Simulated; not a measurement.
Two G0W0 runs on AlGaN2 (heterobilayer).

The cell holds 4 atoms: 1 Ga, 2 N and 1 Al. Cell: a = 3.143 Å, b = 3.143 Å, c = 30.900 Å, α = 90.0°, β = 90.0°, γ = 120.0°. Regions: layer 1 (GaN-hc), 2 atoms (1 Ga and 1 N); layer 2 (AlN-hc), 2 atoms (1 Al and 1 N). Vacuum lies along c.

```xyz
4
Lattice="3.1433 0.0000 0.0000 -1.5717 2.7222 0.0000 0.0000 0.0000 30.9000" Properties=species:S:1:pos:R:3
Ga    0.0000    1.8148   13.5480
N     1.5717    0.9074   13.5280
Al    0.0000    1.8148   17.3620
N     1.5717    0.9074   17.3720
```

The structure was relaxed with PBEsol-D3(BJ). The runs that relaxed it are not among those shown.

The first (start PBEsol, 6×6×1 mesh, 389 empty bands, screening to 75 eV, PAW set soft_1 files; 8 threads of Arm Neoverse V1, shared host) gave, on its mesh: starting gap 2.04 eV, G0W0 gap 3.79 eV, mean of 1 + 4πα/V (set by the cell height) 1.69, 82 s.

Q: The second changes empty bands from 389 to 157 and screening cutoff (eV) from 75.0 to 41. What does it give?

It gave: starting gap 2.04 eV, G0W0 gap 3.60 eV, mean of 1 + 4πα/V (set by the cell height) 1.70, 17 s. The G0W0 gap moves by −0.19 eV, +0.00 eV from the start and −0.19 eV from the correction. Σc changes by +0.22 eV at the valence top and +0.03 eV at the conduction bottom, and Σx − Vxc between them by +0.00 eV.

Limits: not at the basis limit; coarse mesh for a sheet; no spin-orbit coupling.

[Paths, hosts, dates, memory and timing lines, banners, echoed tables and standing remarks are left out of the program output.]

[Logs are printed without paths, hosts, clocks, repeated set-up lines and the standing remarks that a program may print on its own settings, such as how far it seeks lower states.]

[Runs of the session that timed out or met a known fault of the program may be left out.]

[Cells called generated may have been cut or substituted from an entry of the Crystallography Open Database or the Materials Project.]

[Hosts, paths, dates, database ids (printed as entryN), source tags and the programs' standing remarks are cut or masked in the printed files.]
